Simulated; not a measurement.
Entries from a set of simulations; values are calculated unless marked as measured.

```
Nb-Ti-Nb stack of (111) layers: lattice stability ahead of a resistivity run
1.0
     2.79529    0.00000    0.00000
    -1.39765    2.42079    0.00000
     0.00000    0.00000   33.34535
Nb Ti
2 1
Direct
  0.00000 0.00000 0.16378
  0.66667 0.33333 0.30923
  0.33333 0.66667 0.23650
# method: DFT PBEsol, scalar-relativistic, plane waves, PAW; PAW set soft_1
# program: unnamed code
# settings of one run: cutoff 420 eV, 9×9×1 k-mesh, Methfessel-Paxton occupations, smearing width 0.2 eV, 3×3×1 q-mesh, PAW set soft 1
# cost: 6 runs, 9.6 min in all on 4 threads of Arm Neoverse V1, shared host (the runs of this entry)
# notes: Values taken over the cell’s volume include its vacuum. The program’s warnings: symmetry narrowed by fft grid and vibrations at or below zero. The structure is a hand-built model. The structure was built by hand as an ordered model, and its stability against other phases was not tested.
# phonon run of the rows without a label of their own: PBEsol, q 3×3×1, k 9×9×1
# softest mode on the q mesh: -146 cm⁻¹ at q = (-0.333, -0.333, 0)
# highest frequency, solved or plainly interpolated: 321 cm⁻¹
```

[Logs are printed without paths, hosts, clocks, repeated set-up lines and the standing remarks that a program may print on its own settings, such as how far it seeks lower states.]

[Hosts, paths, dates, database ids (printed as entryN), source tags and the programs' standing remarks are cut or masked in the printed files.]
